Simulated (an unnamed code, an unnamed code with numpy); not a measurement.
# GaP: band edges, effective masses and transport

Aim: where do the bands of GaP have their extrema, how heavy are electrons and holes, and what Seebeck coefficient follows?

Program: the unnamed code. Level of theory: DFT r2SCAN, scalar-relativistic, plane waves, PAW; PAW set soft_1. Results are calculated unless marked as measured.

Report form: the programs' logs are mostly left out.

## Step 1: Starting point

It takes space group F-43m (No. 216, cubic). The conventional cell has a = 5.451 Å, b = 5.451 Å, c = 5.451 Å, α = 90.00°, β = 90.00°, γ = 90.00°. Nearest to Ga lie 4 P at 2.36 Å. Nearest to P lie 4 Ga at 2.36 Å. Farther neighbours are not listed.

## Step 2: A first look on a coarse mesh

A coarse mesh with broad smearing shows cheaply whether there is a gap and how far the cell is from rest. The later settings follow from it.

The input, input.yaml:

```yaml
crystal:
  lattice:
    - [0.0, 2.7255, 2.7255]
    - [2.7255, 0.0, 2.7255]
    - [2.7255, 2.7255, 0.0]
  atoms:
    - { symbol: Ga, position: [0.0, 0.0, 0.0] }
    - { symbol: P, position: [0.25, 0.25, 0.25] }
kpoints:
  mp_grid: { grid: [6, 6, 6] }
hamiltonian:
  xc: r2scan
  pseudopotentials: { kind: paw, paw: { folder: soft_1 } }
scf:
  occupations: { method: gaussian, width: 0.1 }
output:
  forces: true
  stress: true
  eigenvalues: true
```

Command:

```bash
$ dft run input.yaml --threads 4 --pin off --max-ram 16384MiB --backend cpu --events-out ev --progress --plain --runs-dir out
```

Run time: 1.5 s. Hardware: 4 threads of Arm Neoverse V1, shared host; peak memory 0.41 GiB; 3.6 s of CPU time.

This step gave:

- free energy: -4550.4779 eV
- pressure: 0.06548 GPa
- energy per atom: -2275.2390 eV
- volume per atom: 20.25 Å³/atom
- VBM k: 0, 0, 0
- CBM k: 0, -0.5, -0.5
- gap on the ground-state mesh: 1.906 eV
- direct gap on the ground-state mesh: 2.364 eV

The cell starts near rest (0.1 GPa), and the mesh shows a gap of 1.91 eV.

## Step 3: Relaxing the structure

Band edges move by tens of meV for each per cent of volume, so cell and ions are relaxed before anything is read from the bands.

input.yaml, the sections that differ from step 2:

```yaml
kpoints:
  mp_grid: { grid: [8, 8, 8] }
scf:
  occupations: { method: gaussian, width: 0.02 }
relax:
  adjacent_minimum: "off"
  f_tol: 0.005
  max_steps: 80
  cell: { stress_tol: 0.05 }
# crystal, hamiltonian, output: as in step 2
```

It took 2.7 s on 4 threads; peak memory 0.44 GiB.

Little changed from the start: no atom moved by 0.005 Å and no cell edge by 0.1 %.

Numbers from this step:

```yaml
free_energy: -4550.4900 eV
pressure: 0.03714 GPa
energy_per_atom: -2275.2450 eV
cbm_k: 0, 0.375, 0.375
gap_on_the_ground_state_mesh: 1.897 eV
```

## Step 4: Tight relaxation

The runs that follow take small differences, which need a base closer to rest than an ordinary relaxation gives.

input.yaml, the sections that differ from step 3:

```yaml
scf:
  occupations: { method: fixed }
relax:
  adjacent_minimum: "off"
  f_tol: 0.001
  max_steps: 60
  cell: { stress_tol: 0.01 }
# crystal, kpoints, hamiltonian, output: as in step 3
```

The job ended after 3.6 s (4 threads; peak memory 0.44 GiB).

Little changed from the start: no atom moved by 0.005 Å and no cell edge by 0.1 %.

This step gave:

```yaml
pressure: 0.009869 GPa
direct_gap_on_the_ground_state_mesh: 2.361 eV
```

## Step 5: Band mesh and path

A mesh of 18×18×18 points at fixed density shows where the extrema lie and feeds the interpolation.

The input, input.yaml:

```yaml
crystal:
  lattice:
    - [0.0, 2.7257815497, 2.7257815497]
    - [2.7257815497, 0.0, 2.7257815497]
    - [2.7257815497, 2.7257815497, 0.0]
  atoms:
    - { symbol: Ga, position: [0.0, 0.0, 0.0] }
    - { symbol: P, position: [0.25, 0.25, 0.25] }
kpoints:
  mp_grid: { grid: [8, 8, 8] }
  band_path:
    path:
      - [[0.0, 0.0, 0.0], [-0.5, -0.5, 0.0], [-0.375, -0.375, 0.25]]
      - [[-0.375, 0.0, 0.375], [0.0, 0.0, 0.0], [0.0, 0.0, 0.5], [-0.5, -0.25, 0.25], [-0.5, -0.5, 0.0]]
    npoints: 8
hamiltonian:
  xc: r2scan
  pseudopotentials: { kind: paw, paw: { folder: soft_1 } }
scf:
  occupations: { method: gaussian, width: 0.01 }
  n_extra_bands: 8
output:
  eigenvalues: true
  boltztrap: { nscf_kmesh: [18, 18, 18] }
checkpoint:
  read: start.run
  write: ck
  compress: false
  write_wavefunctions: false
  write_every: 100000
```

The job ended after 5.3 s (4 threads; peak memory 0.41 GiB; 20 s of CPU time).

Electronic bands along the path, in eV, zero at the Fermi level of the run; v1 is the highest filled band, c1 the lowest empty one:

| point | v3 | v2 | v1 | c1 | c2 | c3 | c4 |
| --- | --- | --- | --- | --- | --- | --- | --- |
| Γ | -0.95 | -0.95 | -0.95 | 1.41 | 3.23 | 3.23 | 3.23 |
| halfway | -4.68 | -2.70 | -2.70 | 1.50 | 3.16 | 6.24 | 6.24 |
| X | -7.90 | -3.75 | -3.75 | 0.96 | 1.15 | 10.36 | 10.36 |
| halfway | -7.84 | -4.31 | -3.63 | 1.17 | 2.10 | 9.23 | 9.35 |
| U | -7.68 | -5.03 | -3.30 | 1.52 | 4.23 | 7.82 | 7.87 |
| jump to K | -7.68 | -5.03 | -3.30 | 1.52 | 4.23 | 7.82 | 7.87 |
| halfway | -5.29 | -3.47 | -1.64 | 2.73 | 4.40 | 4.43 | 5.37 |
| Γ | -0.95 | -0.95 | -0.95 | 1.41 | 3.23 | 3.23 | 3.23 |
| halfway | -4.91 | -1.64 | -1.64 | 1.60 | 4.12 | 4.12 | 5.94 |
| L | -7.79 | -2.12 | -2.12 | 1.09 | 4.09 | 4.09 | 7.88 |
| halfway | -7.56 | -4.24 | -2.96 | 2.87 | 3.69 | 5.96 | 7.46 |
| W | -7.68 | -4.66 | -4.49 | 4.08 | 4.35 | 5.59 | 5.63 |
| halfway | -7.80 | -4.24 | -4.16 | 2.10 | 2.30 | 8.12 | 8.22 |
| X | -7.90 | -3.75 | -3.75 | 0.96 | 1.15 | 10.36 | 10.36 |

The path shows an indirect gap of 1.85 eV (valence top at Γ, conduction bottom between Γ and X). The least direct gap is 2.36 eV.

## Step 6: Search between mesh points

An extremum need not lie on a mesh point. Small steps around each candidate give slope and curvature, and a Newton step moves towards the true extremum.

input.yaml, the sections that differ from step 5:

```yaml
kpoints:
  mp_grid: { grid: [8, 8, 8] }
output:
  eigenvalues: true
  eigenstates:
    kpoints:
      - [0.0, 0.444444444, 0.444444444]
      - [0.0, 0.468500706, 0.468500706]
      - [0.024056261, 0.444444444, 0.468500706]
      - [0.024056261, 0.468500706, 0.444444444]
      - [0.017010345, 0.46145479, 0.478465135]
      - [-0.017010345, 0.46145479, 0.444444444]
      - [0.017010345, 0.478465135, 0.46145479]
      - [-0.017010345, 0.444444444, 0.46145479]
      - [0.034020691, 0.46145479, 0.46145479]
      - [0.0, 0.427434099, 0.46145479]
      - [0.0, 0.420388183, 0.420388183]
      - [-0.024056261, 0.444444444, 0.420388183]
      - [-0.024056261, 0.420388183, 0.444444444]
      - [-0.017010345, 0.427434099, 0.410423754]
      - [0.017010345, 0.427434099, 0.444444444]
      - [-0.017010345, 0.410423754, 0.427434099]
      - [0.017010345, 0.444444444, 0.427434099]
      - [-0.034020691, 0.427434099, 0.427434099]
      - [0.0, 0.46145479, 0.427434099]
# crystal, hamiltonian, scf, checkpoint: as in step 5
```

Run time: 1.7 s. Hardware: 4 threads; peak memory 0.4 GiB; 5.8 s of CPU time.

## Step 7: Search between mesh points

input.yaml, the sections that differ from step 6:

```yaml
output:
  eigenvalues: true
  eigenstates:
    kpoints:
      - [0.0, 0.425982477, 0.425982477]
      - [0.0, 0.434001231, 0.434001231]
      - [0.008018754, 0.425982477, 0.434001231]
      - [0.008018754, 0.434001231, 0.425982477]
      - [0.005670115, 0.431652592, 0.437322707]
      - [-0.005670115, 0.431652592, 0.425982477]
      - [0.005670115, 0.437322707, 0.431652592]
      - [-0.005670115, 0.425982477, 0.431652592]
      - [0.01134023, 0.431652592, 0.431652592]
      - [0.0, 0.420312362, 0.431652592]
      - [0.0, 0.417963723, 0.417963723]
      - [-0.008018754, 0.425982477, 0.417963723]
      - [-0.008018754, 0.417963723, 0.425982477]
      - [-0.005670115, 0.420312362, 0.414642247]
      - [0.005670115, 0.420312362, 0.425982477]
      - [-0.005670115, 0.414642247, 0.420312362]
      - [0.005670115, 0.425982477, 0.420312362]
      - [-0.01134023, 0.420312362, 0.420312362]
      - [0.0, 0.431652592, 0.420312362]
# crystal, kpoints, hamiltonian, scf, checkpoint: as in step 6
```

The job ended after 1.7 s (4 threads; peak memory 0.39 GiB; 5.8 s of CPU time).

## Step 8: Effective masses

The curvature is taken from levels at small steps around each extremum, in 13 directions and at two step lengths.

input.yaml, the sections that differ from step 7:

```yaml
output:
  eigenvalues: true
  eigenstates:
    kpoints:
      - [0.0, 0.425262247, 0.425262247]
      - [0.0, 0.42873282, 0.42873282]
      - [0.003470573, 0.425262247, 0.42873282]
      - [0.003470573, 0.42873282, 0.425262247]
      - [0.002454066, 0.427716313, 0.430170378]
      - [-0.002454066, 0.427716313, 0.425262247]
      - [0.002454066, 0.430170378, 0.427716313]
      - [-0.002454066, 0.425262247, 0.427716313]
      [... 204 more points cut here ...]
# crystal, kpoints, hamiltonian, scf, checkpoint: as in step 7
```

Wall time 5.2 s (4 threads); peak memory 0.42 GiB.

This step gave:

```yaml
gap: 1.846 eV
least_direct_gap_at_the_extrema: 2.361 eV
```

Principal masses from central differences at 0.008 and 0.03 1/Å; none where several bands meet, where no mass tensor could be fitted or where the gap at the point is too small for a parabola. Band extrema:

| band | point | k1 | k2 | k3 | valleys in the zone | degeneracy | E - E_VBM (eV) | direct gap there (eV) | m1 (m_e) | m2 (m_e) | m3 (m_e) | DOS mass of one valley (m_e) | conductivity mass (m_e) | non-parabolicity (1/eV) |
| --- | --- | --- | --- | --- | --- | --- | --- | --- | --- | --- | --- | --- | --- | --- |
| conduction | Γ-X 0.85 | 0 | 0.4253 | 0.4253 | 6 | 1 | 1.846 | 4.549 | 0.225 | 0.225 | 1.03 | 0.374 | 0.305 | - |
| conduction | L | 0 | 0 | -0.5 | 4 | 1 | 2.043 | 3.213 | 0.139 | 0.139 | 1.7 | 0.321 | 0.201 | - |
| conduction | Γ | 0 | 0 | 0 | 1 | 1 | 2.361 | 2.361 | 0.132 | 0.132 | 0.132 | 0.132 | 0.132 | - |
| valence | Γ | 0 | 0 | 0 | 1 | 3 | 0 | 2.361 | - | - | - | - | - | - |

Cartesian directions of the cell. Directional masses, by row:

| band | point | branch from the edge | offset from the edge (eV) | m along 100 (m_e) | m along 010 (m_e) | m along 001 (m_e) | m along 110 (m_e) | m along 101 (m_e) | m along 011 (m_e) | m along 111 (m_e) |
| --- | --- | --- | --- | --- | --- | --- | --- | --- | --- | --- |
| conduction | Γ-X 0.85 | 1 | 0 | 1.03 | 0.225 | 0.225 | 0.369 | 0.369 | 0.226 | 0.305 |
| conduction | L | 1 | 0 | 0.201 | 0.201 | 0.201 | 0.357 | 0.139 | 0.139 | 0.155 |
| conduction | Γ | 1 | 0 | 0.132 | 0.132 | 0.132 | 0.132 | 0.132 | 0.132 | 0.132 |
| valence | Γ | 1 | 0 | 0.368 | 0.368 | 0.368 | 2.58 | 2.58 | 2.58 | 0.859 |
| valence | Γ | 2 | 0 | 0.368 | 0.368 | 0.368 | 0.368 | 0.368 | 0.368 | 0.859 |
| valence | Γ | 3 | 0 | 0.126 | 0.126 | 0.126 | 0.0972 | 0.0972 | 0.0972 | 0.0904 |

Band alignment, in eV, zero at the valence-band maximum:

|  | energy (eV) |
| --- | --- |
| conduction Γ-X 0.85 | 1.85 |
| conduction L | 2.04 |
| conduction Γ | 2.36 |
| valence Γ | 0.00 |
| valence Γ | 0.00 |
| valence Γ | 0.00 |

The refined gap is 1.846 eV, 51 meV under the value on the ground-state mesh, which misses an extremum. The valence top is threefold here, which spin–orbit coupling would split.

## Step 9: Transport from the interpolated bands

The bands are interpolated by star functions and summed on a fine mesh. With rigid bands and one relaxation time τ, the Seebeck coefficient is free of τ and the conductivities scale with it.

This step: DFT r2SCAN, scalar-relativistic, plane waves, PAW; PAW set soft_1 (unnamed code with numpy post-processing).

This step gave:

| Quantity | Value |
| --- | --- |
| hole density-of-states mass at 300 K | 1.2 m_e, all valleys |
| electron density-of-states mass at 300 K | 1.24 m_e, all valleys; rough where light |
| gap used | 1.846 eV |

Rigid bands, constant relaxation time; rows that the mesh does not resolve are left out; x, y and z agree. Transport, by row, the first 40 of 48 rows:

| T (K) | doping (cm^-3, + holes) | mu - E_VBM (eV) | S x (uV/K) | sigma/tau x (1/(Ω m s)) | kappa_e/tau x (W/(m K s)) | S² sigma/tau x (W/(m K² s)) | R_H, B along z (cm³/C) | Lorenz number (1e-8 V²/K²) | conductivity mass (m_e) | minority/majority carriers | mean S with tau ~ 1/DOS (uV/K) |
| --- | --- | --- | --- | --- | --- | --- | --- | --- | --- | --- | --- |
| 300 | -1.00e21 | 2.09 | -57.8 | 6.76e19 | 5.04e14 | 2.26e11 | -0.00404 | 2.48 | 0.417 | 2.60e-37 | -26.1 |
| 300 | -3.00e20 | 1.962 | -82.9 | 2.17e19 | 1.49e14 | 1.49e11 | -0.0159 | 2.3 | 0.39 | 1.20e-34 | -47.4 |
| 300 | -1.00e20 | 1.895 | -145.9 | 7.92e18 | 4.69e13 | 1.69e11 | -0.0515 | 1.97 | 0.356 | 4.80e-33 | -106.7 |
| 300 | -3.00e19 | 1.849 | -237 | 2.47e18 | 1.35e13 | 1.39e11 | -0.175 | 1.83 | 0.343 | 9.50e-32 | -193.3 |
| 300 | -1.00e19 | 1.816 | -327.9 | 8.32e17 | 4.44e12 | 8.94e10 | -0.527 | 1.78 | 0.339 | 1.00e-30 | -282.5 |
| 300 | -3.00e18 | 1.783 | -430.3 | 2.51e17 | 1.33e12 | 4.64e10 | -1.76 | 1.76 | 0.337 | 1.20e-29 | -384.3 |
| 300 | -1.00e18 | 1.755 | -524.5 | 8.36e16 | 4.41e11 | 2.30e10 | -5.28 | 1.76 | 0.337 | 1.10e-28 | -478.4 |
| 300 | -1.00e17 | 1.695 | -722.8 | 8.37e15 | 4.41e10 | 4.37e9 | -52.8 | 1.75 | 0.337 | 1.10e-26 | -676.5 |
| 300 | 1.00e17 | 0.1498 | 745.7 | 6.69e15 | 4.04e10 | 3.72e9 | 66.5 | 2.02 | 0.421 | 1.10e-26 | 667.3 |
| 300 | 1.00e18 | 0.09 | 547.6 | 6.70e16 | 4.04e11 | 2.01e10 | 6.64 | 2.01 | 0.421 | 1.10e-28 | 469.4 |
| 300 | 3.00e18 | 0.0611 | 453.5 | 2.01e17 | 1.21e12 | 4.14e10 | 2.2 | 2.01 | 0.42 | 1.20e-29 | 375.8 |
| 300 | 1.00e19 | 0.0283 | 351.7 | 6.76e17 | 4.03e12 | 8.35e10 | 0.654 | 1.99 | 0.417 | 1.00e-30 | 276 |
| 300 | 3.00e19 | -0.0047 | 261.8 | 2.06e18 | 1.20e13 | 1.41e11 | 0.212 | 1.95 | 0.411 | 9.40e-32 | 193.1 |
| 300 | 1.00e20 | -0.0494 | 168.6 | 7.07e18 | 3.98e13 | 2.01e11 | 0.0595 | 1.88 | 0.399 | 5.00e-33 | 125.1 |
| 300 | 3.00e20 | -0.1125 | 89.1 | 2.13e19 | 1.30e14 | 1.69e11 | 0.0184 | 2.03 | 0.396 | 1.40e-34 | 70 |
| 300 | 1.00e21 | -0.254 | 39.5 | 6.39e19 | 4.59e14 | 1.00e11 | 0.0051 | 2.39 | 0.441 | 1.80e-37 | 20.4 |
| 600 | -1.00e21 | 2.076 | -107.2 | 6.92e19 | 1.00e15 | 7.95e11 | -0.00415 | 2.41 | 0.407 | 3.90e-19 | -56.5 |
| 600 | -3.00e20 | 1.94 | -162.1 | 2.13e19 | 3.02e14 | 5.59e11 | -0.0151 | 2.37 | 0.397 | 1.80e-17 | -102.1 |
| 600 | -1.00e20 | 1.856 | -237.3 | 7.38e18 | 9.72e13 | 4.16e11 | -0.048 | 2.19 | 0.382 | 2.80e-16 | -178.1 |
| 600 | -3.00e19 | 1.784 | -334 | 2.26e18 | 2.86e13 | 2.52e11 | -0.163 | 2.11 | 0.375 | 3.80e-15 | -274.8 |
| 600 | -1.00e19 | 1.724 | -426.6 | 7.56e17 | 9.46e12 | 1.38e11 | -0.493 | 2.09 | 0.373 | 3.60e-14 | -367.4 |
| 600 | -3.00e18 | 1.661 | -529.7 | 2.27e17 | 2.83e12 | 6.38e10 | -1.65 | 2.08 | 0.372 | 4.10e-13 | -470.4 |
| 600 | -1.00e18 | 1.603 | -624.1 | 7.58e16 | 9.43e11 | 2.95e10 | -4.94 | 2.07 | 0.372 | 3.70e-12 | -564.8 |
| 600 | -1.00e17 | 1.484 | -822.5 | 7.58e15 | 9.43e10 | 5.13e9 | -49.4 | 2.07 | 0.371 | 3.70e-10 | -763.2 |
| 600 | 1.00e17 | 0.3611 | 829.5 | 6.89e15 | 7.09e10 | 4.74e9 | 58.1 | 1.71 | 0.409 | 3.70e-10 | 776.9 |
| 600 | 1.00e18 | 0.2419 | 631.2 | 6.89e16 | 7.09e11 | 2.75e10 | 5.81 | 1.71 | 0.409 | 3.70e-12 | 578.7 |
| 600 | 3.00e18 | 0.1848 | 536.6 | 2.07e17 | 2.13e12 | 5.95e10 | 1.93 | 1.71 | 0.409 | 4.10e-13 | 484.4 |
| 600 | 1.00e19 | 0.1216 | 433.1 | 6.90e17 | 7.11e12 | 1.29e11 | 0.579 | 1.72 | 0.409 | 3.60e-14 | 381.8 |
| 600 | 3.00e19 | 0.0619 | 339.2 | 2.07e18 | 2.14e13 | 2.38e11 | 0.192 | 1.72 | 0.408 | 3.80e-15 | 290.4 |
| 600 | 1.00e20 | -0.0102 | 238.1 | 6.91e18 | 7.31e13 | 3.92e11 | 0.0563 | 1.76 | 0.408 | 2.80e-16 | 196 |
| 600 | 3.00e20 | -0.0942 | 150.9 | 2.05e19 | 2.33e14 | 4.67e11 | 0.0181 | 1.9 | 0.413 | 1.80e-17 | 117 |
| 600 | 1.00e21 | -0.245 | 78.5 | 6.33e19 | 8.45e14 | 3.90e11 | 0.00509 | 2.22 | 0.445 | 3.00e-19 | 47.4 |
| 900 | -1.00e21 | 2.054 | -148.4 | 7.04e19 | 1.46e15 | 1.55e12 | -0.00419 | 2.3 | 0.4 | 6.60e-13 | -88.1 |
| 900 | -3.00e20 | 1.901 | -222.6 | 2.12e19 | 4.47e14 | 1.05e12 | -0.0147 | 2.34 | 0.398 | 1.60e-11 | -151 |
| 900 | -1.00e20 | 1.796 | -305.3 | 7.19e18 | 1.49e14 | 6.70e11 | -0.0454 | 2.3 | 0.392 | 1.90e-10 | -232.4 |
| 900 | -3.00e19 | 1.695 | -404.5 | 2.17e18 | 4.45e13 | 3.56e11 | -0.153 | 2.28 | 0.389 | 2.30e-9 | -331.4 |
| 900 | -1.00e19 | 1.608 | -497.8 | 7.26e17 | 1.48e13 | 1.80e11 | -0.461 | 2.27 | 0.388 | 2.10e-8 | -424.7 |
| 900 | -3.00e18 | 1.514 | -601.1 | 2.18e17 | 4.44e12 | 7.88e10 | -1.54 | 2.27 | 0.388 | 2.40e-7 | -528 |
| 900 | -1.00e18 | 1.428 | -695.6 | 7.27e16 | 1.48e12 | 3.52e10 | -4.62 | 2.27 | 0.388 | 2.10e-6 | -622.5 |
| 900 | -1.00e17 | 1.249 | -893.5 | 7.27e15 | 1.56e11 | 5.81e9 | -46.2 | 2.39 | 0.388 | 2.10e-4 | -820.3 |

Mean of the diagonal. The Seebeck coefficient by p-type doping:

| p-type doping (cm^-3) | 300 K (μV/K) | 600 K (μV/K) | 900 K (μV/K) |
| --- | --- | --- | --- |
| 1.0e17 | 746 | 830 | 877 |
| 1.0e18 | 548 | 631 | 679 |
| 3.0e18 | 454 | 537 | 585 |
| 1.0e19 | 352 | 433 | 481 |
| 3.0e19 | 262 | 339 | 387 |
| 1.0e20 | 169 | 238 | 285 |
| 3.0e20 | 89.1 | 151 | 196 |
| 1.0e21 | 39.5 | 78.5 | 113 |

The density of states by energy, zero at the valence-band maximum; read off at these points:

| energy (eV) | density of states (states/eV/cell) |
| --- | --- |
| -1.50 | 1.18 |
| -1.44 | 1.33 |
| -1.40 | 1.26 |
| -1.30 | 1.29 |
| -1.20 | 1.20 |
| -1.10 | 0.988 |
| -1.00 | 0.811 |
| -0.90 | 0.675 |
| -0.80 | 0.614 |
| -0.70 | 0.506 |
| -0.60 | 0.467 |
| -0.50 | 0.365 |
| -0.40 | 0.325 |
| -0.30 | 0.293 |
| -0.20 | 0.202 |
| -0.10 | 0.156 |
| 0.00 | 0.014 |
| 0.10 | 0 |
| 0.20 | 0 |
| 0.30 | 0 |
| 0.40 | 0 |
| 0.50 | 0 |
| 0.60 | 0 |
| 0.70 | 0 |
| 0.80 | 0 |
| 0.90 | 0 |
| 1.00 | 0 |
| 1.10 | 0 |
| 1.20 | 0 |
| 1.30 | 0 |
| 1.40 | 0 |
| 1.50 | 0 |
| 1.60 | 0 |
| 1.70 | 0 |
| 1.80 | 0 |
| 1.90 | 0.0930 |
| 2.00 | 0.169 |
| 2.10 | 0.301 |
| 2.20 | 0.445 |
| 2.30 | 0.502 |
| 2.40 | 0.666 |
| 2.50 | 0.682 |
| 2.60 | 0.798 |
| 2.70 | 0.934 |
| 2.80 | 1.16 |
| 2.90 | 1.31 |
| 3.00 | 1.48 |
| 3.10 | 1.74 |
| 3.12 | 1.88 |
| 3.20 | 1.75 |
| 3.30 | 1.77 |

Settings: bands on 18×18×18 points, 1247 star functions (5 a point), sums on 108×108×108; no shift of the gap.

The thermal density-of-states mass of electrons, 1.2 mₑ, agrees with 1.2 mₑ from the curvature and the valley count.

## Step 10: Outcome

```yaml
gap: 1.846 eV, indirect
valence_band_maximum: Γ
conduction_band_minimum: Γ–X at 0.85
electron_masses_m: 0.225, 0.225, 1.03
electron_valleys: 6
hole_masses_along_100_from_the_top_branch_down_m: 0.368, 0.368, 0.126
hole_masses_along_111_from_the_top_branch_down_m: 0.859, 0.859, 0.0904
seebeck_coefficient_at_300_k_n_type_1e19_cm_minus3_x_y_z: -328, -328, -328 µV/K
seebeck_coefficient_at_300_k_p_type_1e19_cm_minus3_x_y_z: 352, 352, 352 µV/K
```

What this shows: GaP has an indirect gap of 1.85 eV at this level, from Γ to Γ–X at 0.85, with conductivity masses of 0.30 mₑ (from the curvature) for electrons and 0.42 mₑ (thermal average) for holes. The conduction valley is strongly anisotropic: its heaviest mass is 4.6 times its lightest. A second conduction valley lies only 0.197 eV higher and fills at high doping or temperature. The valence top is 3-fold degenerate, so holes have several branches whose masses depend on direction. Spin–orbit coupling, left out here, would split a branch off, which lowers the hole density of states and the p-type Seebeck coefficient. At 1e20 cm⁻³ and 300 K the power factor over τ is larger for holes, by a factor of 1.2; equal relaxation times are assumed, which favours heavy bands. Between 1e17 and 1e18 cm⁻³ the Seebeck coefficient of holes falls by 198 µV/K, the (k/e) ln 10 = 198 µV/K a decade of a non-degenerate gas. Semilocal functionals usually give gaps that are too small, and light masses that are too light along with them. Spin–orbit coupling is left out, which can shift and split bands of the heavier elements. The PAW files were made for PBE, whichever functional acts on the valence electrons.

[Launcher and loader lines and one remark on files are left out of these logs.]

[Logs are printed without paths, hosts, clocks, repeated set-up lines and the standing remarks that a program may print on its own settings, such as how far it seeks lower states.]

[Hosts, paths, dates, database ids (printed as entryN), source tags and the programs' standing remarks are cut or masked in the printed files.]
